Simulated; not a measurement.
## LiH/LiF: band offsets and transmission through a thin layer

Wanted: offsets, T(E) and decay with thickness for LiH/LiF. The lead is LiH rock salt(111) and the layer set into it LiF rock salt(111), on a common net of side 2.857 Å (+0.8 % and -0.7 % against typed lattice constants near PBE's). Layer spacings come from each crystal relaxed along the normal on that net, and the joins take the mean spacing. The first steps treat the bulk crystals alone. LDA has lattice constants of its own, so the true strain differs.

Method: LDA DFT, plane waves, PAW files, in the first sound run; inputs show where later runs differ.

**1. The starting structure**

It takes space group R-3m (No. 166, trigonal). Conventional cell: a = 2.857 Å, b = 2.857 Å, c = 7.085 Å, α = 90.00°, β = 90.00°, γ = 120.00°. Nearest to Li lie 6 F at 2.03 Å. Nearest to F lie 6 Li at 2.03 Å. Farther neighbours and most contacts between anions are not listed.

**2. Relaxing along the normal, strain -0.0073, crystal LiF rock salt(111)**

The crystal is held to the common net and relaxed along the normal.

Input file input.yaml:

```yaml
crystal:
  lattice:
    - [2.857, 0.0, 0.0]
    - [-1.4285, 2.4742345786, 0.0]
    - [0.0, 0.0, 7.085325001]
  atoms:
    - { symbol: Li, position: [0.0, 0.0, 0.0] }
    - { symbol: F, position: [0.3333333333, 0.6666666667, 0.1666666667] }
    - { symbol: Li, position: [0.6666666667, 0.3333333333, 0.3333333333] }
    - { symbol: F, position: [0.0, 0.0, 0.5] }
    - { symbol: Li, position: [0.3333333333, 0.6666666667, 0.6666666667] }
    - { symbol: F, position: [0.6666666667, 0.3333333333, 0.8333333333] }
kpoints:
  mp_grid: { grid: [12, 12, 4] }
scf:
  occupations: { method: fixed }
  max_iter: 120
hamiltonian:
  xc: lda
output: {}
relax:
  f_tol: 0.01
  max_steps: 40
  cell: { fix: [a, b, angles] }
```

Run with:

```bash
$ dft run input.yaml --threads 4 --pin off --max-ram 8192MiB --backend cpu --events-out ev --progress --plain --runs-dir out
```

Numbers of over 12 decimals in the logs are rounded to 6 here.

The program printed:

```text
Engine: dft, aarch64-unknown-linux-gnu
Pseudopotentials: kind: paw
Pseudopotential: Li, paw, valence charge 3, recommended cutoff 420 eV (normal), Li.paw
Pseudopotential: F, paw, valence charge 7, recommended cutoff 420 eV (normal), F.paw
Functional definition: SPW92
  exchange = slater_x
  correlation = pw_c
Crystal: 6 atoms, lattice volume = 50.085 Å³
Basis set: ecut = 420 eV, 983 PW (Γ)
Bands: 21, of which v1, the nominal top of the filled ones, is band 15 counted from 1 (14 counted from 0)
Symmetry: 36 space group operations
Space group: R-3m (ITA 166), of the structure as read, at distance tolerance 3.7e-5 Å
k-points: 69 of 576
Non-local potential: Li, projectors of the file, l = 0: 3, l = 1: 2, l = 2: 1
Non-local potential: F, projectors of the file, l = 0: 2, l = 1: 2, l = 2: 1
PAW form: soft (Blöchl's): semilocal exchange-correlation on the pseudo side does not see the compensation charge
PAW frozen core: F, regenerated for the run's functional, and the local potential with it (the file was generated under x = pbe(κ = 0.804, μ = 0.219515), c = pbe(β = 0.066725))
PAW one-centre angular grid: Li, 110 points (default); XC on 64 Gauss nodes
PAW one-centre angular grid: F, 110 points (default); XC on 64 Gauss nodes
Initial density: superposition of atomic densities (neutral atoms: chi_scale 0, normalization atom), corrected by the library's trained network
Initial wavefunctions: pseudopotential atomic-orbital guess
Functional: x = slater, c = lda
SCF iter   1: F=—  HF=-2996.011326 eV  |F-HF|=—  |Δ(HF+E_count)|=         —  Δρ=2.14e-2  dr2=1.57e-1  ethr=1.77e-3  ⟨swp⟩=4.5  Hψ=5235  notcnv=0  defer=240
preconditioner: auto → none  [insulator: Δε(μ)=8.401 eV  Ē_g=19.299 eV  n_scr=4 (ndim 8)  ℏωp=25.7 eV  f_vac=0.000  ε∞_Penn≈2.8]
SCF iter   2: F=—  HF=-2995.960958 eV  |F-HF|=—  |Δ(HF+E_count)|=   5.04e-2  Δρ=1.07e-2  dr2=2.42e-2  ethr=5.25e-4  ⟨swp⟩=2.1  Hψ=2912  notcnv=0  defer=261
SCF iter   3: F=—  HF=-2995.951004 eV  |F-HF|=—  |Δ(HF+E_count)|=   9.95e-3  Δρ=2.02e-3  dr2=9.89e-4  ethr=8.07e-5  ⟨swp⟩=2.0  Hψ=2149  notcnv=0  defer=197
automatic band count: iteration 3 solves 20 bands in place of 21: the levels show a gap, and the empty bands left out lie too high to hold charge; the band table lists the bands solved (type scf.n_extra_bands for more)
SCF iter   4: F=—  HF=-2995.949822 eV  |F-HF|=—  |Δ(HF+E_count)|=   1.18e-3  Δρ=2.84e-4  dr2=2.15e-5  ethr=3.30e-6  ⟨swp⟩=2.0  Hψ=2487  notcnv=0  defer=198
SCF iter   5: F=—  HF=-2995.949802 eV  |F-HF|=—  |Δ(HF+E_count)|=   2.08e-5  Δρ=1.05e-5  dr2=2.10e-8  ethr=7.16e-8  ⟨swp⟩=2.5  Hψ=1853  notcnv=0  defer=41
SCF iter   6: F=-2995.949802 eV  HF=-2995.949802 eV  |F-HF|=4.55e-11  |Δ(HF+E_count)|=   2.30e-8  Δρ=9.00e-7  dr2=9.41e-11  ethr=6.98e-11  ⟨swp⟩=1.7  Hψ=4124  notcnv=0
SCF 1 converged in 6 iterations: F = -2995.949802 eV  dr2 = 9.41e-11
  greatest PAW one-centre occupation: 1.000 electrons in one spin orbital (limit 2), on the Li atom at site 4 (counted from 0), in its partial waves of l = 0
relax step   1: F+E_penalty+E_count = -2995.94980164 eV  Δ(F+E_penalty+E_count) = +0.000e0 eV  max|allowed force component| = 3.033e-25 eV/Å  Δτ_max = 0.0000 Å  P = -7.650 GPa  Ω = 50.085 Å³  fix = [a, b, alpha, beta, gamma]  reactions: a -7.152, b -7.152 GPa  (6 SCF iters, dr2 threshold 1.00e-7 eV, accepted)
Crystal: 6 atoms, lattice volume = 48.661 Å³
Basis set: ecut = 420 eV, 947 PW (Γ)
Initial density: handed on by an earlier stage of this run
Initial wavefunctions: those handed on with the density
iter 1 solved again at ethr=2.18e-6 eV; its pass at ethr=3.10e-3 eV (dr2=6.55e-4 eV) is discarded
SCF iter   1: F=—  HF=-2996.016125 eV  |F-HF|=—  |Δ(HF+E_count)|=         —  Δρ=2.29e-3  dr2=6.46e-4  ethr=2.18e-6  ⟨swp⟩=2.0  Hψ=6951  notcnv=0  defer=59
automatic band count: iteration 1 solves 18 bands in place of 21: the levels show a gap, and the empty bands left out lie too high to hold charge; the band table lists the bands solved (type scf.n_extra_bands for more)
preconditioner: auto → none  [insulator: Δε(μ)=8.848 eV  Ē_g=17.797 eV  n_scr=4 (ndim 8)  ℏωp=26.1 eV  f_vac=0.000  ε∞_Penn≈3.1]
SCF iter   2: F=—  HF=-2996.016085 eV  |F-HF|=—  |Δ(HF+E_count)|=   4.05e-5  Δρ=9.53e-4  dr2=1.31e-4  ethr=2.15e-6  ⟨swp⟩=2.1  Hψ=2011  notcnv=0  defer=47
SCF iter   3: F=—  HF=-2996.016109 eV  |F-HF|=—  |Δ(HF+E_count)|=   2.41e-5  Δρ=5.06e-4  dr2=4.89e-5  ethr=4.37e-7  ⟨swp⟩=2.0  Hψ=1866  notcnv=0  defer=20
SCF iter   4: F=-2996.016101 eV  HF=-2996.016101 eV  |F-HF|=1.93e-8  |Δ(HF+E_count)|=   7.81e-6  Δρ=4.37e-5  dr2=2.23e-7  ethr=2.00e-9  ⟨swp⟩=3.0  Hψ=5031  notcnv=0
SCF 2 converged in 4 iterations: F = -2996.016101 eV  dr2 = 2.23e-7
relax step   2: F+E_penalty+E_count = -2996.01610100 eV  Δ(F+E_penalty+E_count) = -6.630e-2 eV  max|allowed force component| = 7.445e-25 eV/Å  Δτ_max = 0.0000 Å  P = -5.759 GPa  Ω = 48.661 Å³  energy of the carried Pulay correction = +8.856e-3 eV  fix = [a, b, alpha, beta, gamma]  reactions: a -6.509, b -6.509 GPa  (4 SCF iters, dr2 threshold 6.00e-7 eV, accepted)
Crystal: 6 atoms, lattice volume = 47.279 Å³
Basis set: ecut = 420 eV, 923 PW (Γ)
iter 1 solved again at ethr=2.27e-6 eV; its pass at ethr=3.10e-3 eV (dr2=6.82e-4 eV) is discarded
SCF iter   1: F=—  HF=-2996.042775 eV  |F-HF|=—  |Δ(HF+E_count)|=         —  Δρ=2.29e-3  dr2=6.47e-4  ethr=2.27e-6  ⟨swp⟩=1.9  Hψ=7328  notcnv=0  defer=56
automatic band count: iteration 1 solves 18 bands in place of 21: the levels show a gap, and the empty bands left out lie too high to hold charge; the band table lists the bands solved (type scf.n_extra_bands for more)
preconditioner: auto → none  [insulator: Δε(μ)=9.003 eV  Ē_g=18.053 eV  n_scr=4 (ndim 8)  ℏωp=26.5 eV  f_vac=0.000  ε∞_Penn≈3.1]
SCF iter   2: F=—  HF=-2996.042744 eV  |F-HF|=—  |Δ(HF+E_count)|=   3.14e-5  Δρ=9.46e-4  dr2=1.26e-4  ethr=2.16e-6  ⟨swp⟩=2.1  Hψ=2020  notcnv=0  defer=51
SCF iter   3: F=—  HF=-2996.042762 eV  |F-HF|=—  |Δ(HF+E_count)|=   1.88e-5  Δρ=4.82e-4  dr2=3.48e-5  ethr=4.20e-7  ⟨swp⟩=2.0  Hψ=1826  notcnv=0  defer=4
SCF iter   4: F=-2996.042763 eV  HF=-2996.042763 eV  |F-HF|=2.96e-8  |Δ(HF+E_count)|=   3.05e-7  Δρ=3.70e-5  dr2=1.59e-7  ethr=2.00e-9  ⟨swp⟩=3.0  Hψ=5154  notcnv=0
SCF 3 converged in 4 iterations: F = -2996.042763 eV  dr2 = 1.59e-7
relax step   3: F+E_penalty+E_count = -2996.04276270 eV  Δ(F+E_penalty+E_count) = -2.666e-2 eV  max|allowed force component| = 7.208e-25 eV/Å  Δτ_max = 0.0000 Å  P = -3.708 GPa  Ω = 47.279 Å³  energy of the carried Pulay correction = +1.770e-2 eV  fix = [a, b, alpha, beta, gamma]  reactions: a -5.642, b -5.642 GPa  (4 SCF iters, dr2 threshold 6.00e-7 eV, accepted)
[...]
relax step   4: F+E_penalty+E_count = -2996.04246052 eV  Δ(F+E_penalty+E_count) = +3.022e-4 eV  max|allowed force component| = 8.116e-25 eV/Å  Δτ_max = 0.0000 Å  P = -3.787 GPa  Ω = 47.330 Å³  energy of the carried Pulay correction = +1.737e-2 eV  fix = [a, b, alpha, beta, gamma]  reactions: a -5.678, b -5.678 GPa  (3 SCF iters, dr2 threshold 6.48e-8 eV, accepted)
[...]
relax step   5: F+E_penalty+E_count = -2996.03209821 eV  Δ(F+E_penalty+E_count) = +1.036e-2 eV  max|allowed force component| = 2.600e-25 eV/Å  Δτ_max = 0.0000 Å  P = -4.228 GPa  Ω = 47.330 Å³  fix = [a, b, alpha, beta, gamma]  reactions: a -5.988, b -5.988 GPa  stress off target by 7.08e-1 GPa on what of the cell is left free  SCF on the basis re-selected at this cell (its energy is not comparable with the rows above)  (5 SCF iters)
[...]
relax step   6: F+E_penalty+E_count = -2996.03391120 eV  Δ(F+E_penalty+E_count) = -1.813e-3 eV  max|allowed force component| = 4.065e-25 eV/Å  Δτ_max = 0.0000 Å  P = -3.884 GPa  Ω = 47.121 Å³  energy of the carried Pulay correction = +1.366e-3 eV  fix = [a, b, alpha, beta, gamma]  reactions: a -5.837, b -5.837 GPa  (4 SCF iters, dr2 threshold 6.00e-7 eV, accepted)
[...]
relax step   7: F+E_penalty+E_count = -2996.03264523 eV  Δ(F+E_penalty+E_count) = +1.266e-3 eV  max|allowed force component| = 2.664e-25 eV/Å  Δτ_max = 0.0000 Å  P = -3.917 GPa  Ω = 47.121 Å³  fix = [a, b, alpha, beta, gamma]  reactions: a -5.851, b -5.851 GPa  stress off target by 5.01e-2 GPa on what of the cell is left free  SCF on the basis re-selected at this cell (its energy is not comparable with the rows above)  (4 SCF iters)
[...]
relax step   8: F+E_penalty+E_count = -2996.03273187 eV  Δ(F+E_penalty+E_count) = -8.664e-5 eV  max|allowed force component| = 1.057e-24 eV/Å  Δτ_max = 0.0000 Å  P = -3.897 GPa  Ω = 47.108 Å³  energy of the carried Pulay correction = +8.440e-5 eV  fix = [a, b, alpha, beta, gamma]  reactions: a -5.843, b -5.843 GPa  (3 SCF iters, dr2 threshold 6.27e-9 eV, accepted)
iter 1 solved again at ethr=3.96e-9 eV; its pass at ethr=3.10e-3 eV (dr2=1.19e-6 eV) is discarded
SCF iter   1: F=—  HF=-2996.032673 eV  |F-HF|=—  |Δ(HF+E_count)|=         —  Δρ=4.02e-6  dr2=1.99e-9  ethr=3.96e-9  ⟨swp⟩=3.0  Hψ=8955  notcnv=0  defer=259
preconditioner: auto → none  [insulator: Δε(μ)=9.021 eV  Ē_g=20.041 eV  n_scr=4 (ndim 8)  ℏωp=26.5 eV  f_vac=0.000  ε∞_Penn≈2.7]
SCF iter   2: F=—  HF=-2996.032673 eV  |F-HF|=—  |Δ(HF+E_count)|=  5.42e-10  Δρ=1.91e-6  dr2=3.95e-10  ethr=6.63e-12  ⟨swp⟩=2.6  Hψ=2404  notcnv=0  defer=259
SCF iter   3: F=—  HF=-2996.032673 eV  |F-HF|=—  |Δ(HF+E_count)|=  2.95e-10  Δρ=9.40e-7  dr2=2.16e-10  ethr=1.32e-12  ⟨swp⟩=2.4  Hψ=2115  notcnv=0  defer=259
SCF iter   4: F=-2996.032673 eV  HF=-2996.032673 eV  |F-HF|=4.55e-13  |Δ(HF+E_count)|=  4.50e-11  Δρ=4.81e-8  dr2=2.95e-13  ethr=1.00e-12  ⟨swp⟩=2.4  Hψ=4481  notcnv=0
SCF 9 converged in 4 iterations: F = -2996.032673 eV  dr2 = 2.95e-13
relax step   9: F+E_penalty+E_count = -2996.03267347 eV  Δ(F+E_penalty+E_count) = +5.840e-5 eV  max|allowed force component| = 1.505e-25 eV/Å  Δτ_max = 0.0000 Å  P = -3.898 GPa  Ω = 47.108 Å³  fix = [a, b, alpha, beta, gamma]  reactions: a -5.843, b -5.843 GPa  stress off target by 9.58e-3 GPa on what of the cell is left free  SCF on the basis re-selected at this cell (its energy is not comparable with the rows above)  (4 SCF iters)
basis re-selected at this cell: Δ(F+E_penalty+E_count) = +5.840e-5 eV, ΔP = -0.001 GPa vs the last step (what re-selecting the basis moved, of the pressure what is left beyond the Pulay correction that the steps carried, after the strain that the cell walked since its last selection, with what the two solves' SCF thresholds leave and, on support functions, any second-order correction that the steps lacked; it is no m [...]
SCF converged after 4 iterations
Free energy (F): -2996.032673 eV
Harris-Foulkes:  -2996.032673 eV  (|F-HF|=4.55e-13)
Internal energy: -2996.032673 eV  (E = F + TS)
E sigma→0 (E₀):  -2996.032673 eV
Fermi energy:    1.091321 eV
--- Per-component energies (eV) ---
  E_band       = -347.703014
  E_kinetic    = 687.207217
  E_local      = -1882.722230  (includes V_loc(G=0)·N_el)
  E_nonlocal   = 128.861148
  E_hartree    = 652.139742
  E_xc         = -269.227037
  E_vxc        = -348.885435  (∫ρ·V_xc dr)
  E_paw        = -618.873259  (= ΣΔE_a)
  E_vpaw       = -236.449663  (= ΣTr[D̂ρ^β])
  E_aug_tail   = 0.006454  (compensation charges beyond the density's cutoff)
  E_ewald      = -1693.764465
  E_core_change = 0.339755  (= ΣΔE_core)
  E_smearing   = -0.000000  (= −TS)
  E_closure    = -0.000000  (closes the sum)
  Σ components = -2996.032673   (vs F -2996.032673, Δ=0.00e0)
--- Forces (eV/Å), atoms counted from 1 ---
  atom   1  Li     0.00000000     0.00000000     0.00000000
  atom   2  F     -0.00000000     0.00000000     0.00000000
  atom   3  Li    -0.00000000    -0.00000000     0.00000000
  atom   4  F     -0.00000000     0.00000000     0.00000000
  atom   5  Li     0.00000000     0.00000000     0.00000000
  atom   6  F      0.00000000    -0.00000000    -0.00000000
  max |Σ_I F_I| component: 1.81e-25 eV/Å
--- Stress (GPa, compression-positive) ---
       -5.842555       0.000000       0.000000
        0.000000      -5.842555       0.000000
       -0.000000       0.000000      -0.009575
  P = ⅓ Tr σ = -3.8982 GPa (-38.982 kbar)
--- Relaxed structure (6 steps of the walk, 6 accepted, 3 SCFs on fresh bases) ---
  F+E_penalty+E_count = -2996.03267347 eV   max|allowed force component| = 1.505e-25 eV/Å   (the final SCF, on the basis selected at the relaxed cell)
  cell:  # Å, volume = 47.1078 Å³
    - [2.857000, 0, 0]
    - [-1.428500, 2.474235, 0]
    - [0, 0, 6.664099]
  atoms:
    - { symbol: Li, position: [0, 0, 0] }
    - { symbol: F, position: [0.333333, 0.666667, 0.166667] }
    - { symbol: Li, position: [0.666667, 0.333333, 0.333333] }
    - { symbol: F, position: [0, 0, 0.500000] }
    - { symbol: Li, position: [0.333333, 0.666667, 0.666667] }
    - { symbol: F, position: [0.666667, 0.333333, 0.833333] }
```

Run time: 5.2 s. Hardware: 4 threads of Arm Neoverse V2, shared host; peak memory 0.34 GiB.

Step by step:

```
step  energy less that of the first step (eV)  largest force component (eV/Å)  pressure (GPa)  volume (Å³)
   1                                   0.0000                          0.0000           -7.65        50.09
   2                                  -0.0663                          0.0000           -5.76        48.66
   3                                  -0.0930                          0.0000           -3.71        47.28
   4                                  -0.0927                          0.0000           -3.79        47.33
  5*                                  -0.0823                          0.0000           -4.23        47.33
   6                                  -0.0841                          0.0000           -3.88        47.12
  7*                                  -0.0828                          0.0000           -3.92        47.12
   8                                  -0.0829                          0.0000           -3.90        47.11
  9*                                  -0.0829                          0.0000           -3.90        47.11
```

Relaxation steps marked * repeat the geometry before them on a plane-wave basis chosen anew for their cell, so energy and pressure can jump there.

Forces are held to the 36 operations that the run works with; a distortion that breaks them can't arise in this run.

```
conventional cell, symmetrised  before  after  change
                         a (Å)   2.857  2.857  -0.0 %
                         b (Å)   2.857  2.857  -0.0 %
                         c (Å)   7.085  6.664  -5.9 %
              volume (Å³/atom)    8.35   7.85  -5.9 %
```

Final coordinates:

```xyz
6
Lattice="2.8570 0.0000 0.0000 -1.4285 2.4742 0.0000 0.0000 0.0000 6.6641" Properties=species:S:1:pos:R:3 pbc="T T T"
Li    0.0000    0.0000    0.0000
F     0.0000    1.6495    1.1107
Li    1.4285    0.8247    2.2214
F     0.0000    0.0000    3.3320
Li    0.0000    1.6495    4.4427
F     1.4285    0.8247    5.5534
```

This step gave:

```
free energy  : -2996.0327 eV
Fermi energy : 1.091 eV
pressure     : -3.898 GPa
```

**3. Band edges, strain -0.0073, crystal LiF rock salt(111)**

The band edges of this cell are searched, off the mesh as well.

Edit input.yaml of step 2 so:

```diff
@@ -4,3 +4,3 @@
     - [-1.4285, 2.4742345786, 0.0]
-    - [0.0, 0.0, 7.085325001]
+    - [0.0, 0.0, 6.6640994767]
   atoms:
@@ -14,2 +14,3 @@
   mp_grid: { grid: [12, 12, 4] }
+  band_path: { path: [VBM, CBM], npoints: 24 }
 scf:
@@ -19,6 +20,7 @@
   xc: lda
-output: {}
-relax:
-  f_tol: 0.01
-  max_steps: 40
-  cell: { fix: [a, b, angles] }
+output:
+  eigenvalues: true
+checkpoint:
+  write: LiF.run
+  compress: false
+  write_wavefunctions: false
```

The program printed:

```text
[...]
Crystal: 6 atoms, lattice volume = 47.108 Å³
Basis set: ecut = 420 eV, 923 PW (Γ)
Bands: 21, of which v1, the nominal top of the filled ones, is band 15 counted from 1 (14 counted from 0)
Symmetry: 36 space group operations
[...]
k-points: 69 of 576
[...]
SCF iter   1: F=—  HF=-2996.095439 eV  |F-HF|=—  |Δ(HF+E_count)|=         —  Δρ=2.23e-2  dr2=1.58e-1  ethr=1.77e-3  ⟨swp⟩=4.6  Hψ=5264  notcnv=0  defer=236
[...]
SCF iter   6: F=-2996.032673 eV  HF=-2996.032673 eV  |F-HF|=8.19e-12  |Δ(HF+E_count)|=   3.86e-8  Δρ=1.12e-6  dr2=1.45e-10  ethr=1.50e-10  ⟨swp⟩=5.7  Hψ=5947  notcnv=0
SCF 1 converged in 6 iterations: F = -2996.032673 eV  dr2 = 1.45e-10
[...]
NSCF: frozen V_eff on 34 k-points
[...]
SCF converged after 6 iterations
Free energy (F): -2996.032673 eV
[...]
Internal energy: -2996.032673 eV  (E = F + TS)
E sigma→0 (E₀):  -2996.032673 eV
Fermi energy:    1.091320 eV
[...]
--- Band table (eV; the first three rows and the last of 69) ---
  k-point 0: bands = [... 11 lower, 0.6006, 0.8308, 0.8308, 1.0913, 10.1122, 11.4385, 11.4385, 18.5083, ... 2 higher]
  k-point 1: bands = [... 11 lower, 0.6743, 0.8093, 0.8093, 0.8624, 10.3195, 11.2607, 11.3773, 18.3095, ... 2 higher]
  k-point 2: bands = [... 11 lower, 0.7512, 0.7512, 0.7512, 0.7512, 10.8041, 10.8041, 11.3175, 18.3084, ... 2 higher]
  k-point 68: bands = [... 11 lower, -0.8616, 0.3279, 0.3279, 0.3279, 14.3744, 14.3744, 14.3744, 16.3372, ... 2 higher]
```

Elapsed: 1.6 s, on 4 threads; peak memory 0.33 GiB.

This step gave:

| Quantity | Value |
| --- | --- |
| gap on the k-mesh | 9.021 eV |
| gap on path | 9.021 eV, by band count; negative where bands overlap |
| edge places on path | 0, 0 1/A along the path |

Levels at VBM (eV): -2.20, -2.20, -0.49, -0.49, -0.49, -0.49, -0.26, -0.26, 0.00.

The searched edges give 9.02 eV, as on the mesh.

(Part 1 of 6 ends here.)

[Logs are printed without paths, hosts, clocks, repeated set-up lines and the standing remarks that a program may print on its own settings, such as how far it seeks lower states.]

[Hosts, paths, dates, database ids (printed as entryN), source tags and the programs' standing remarks are cut or masked in the printed files.]
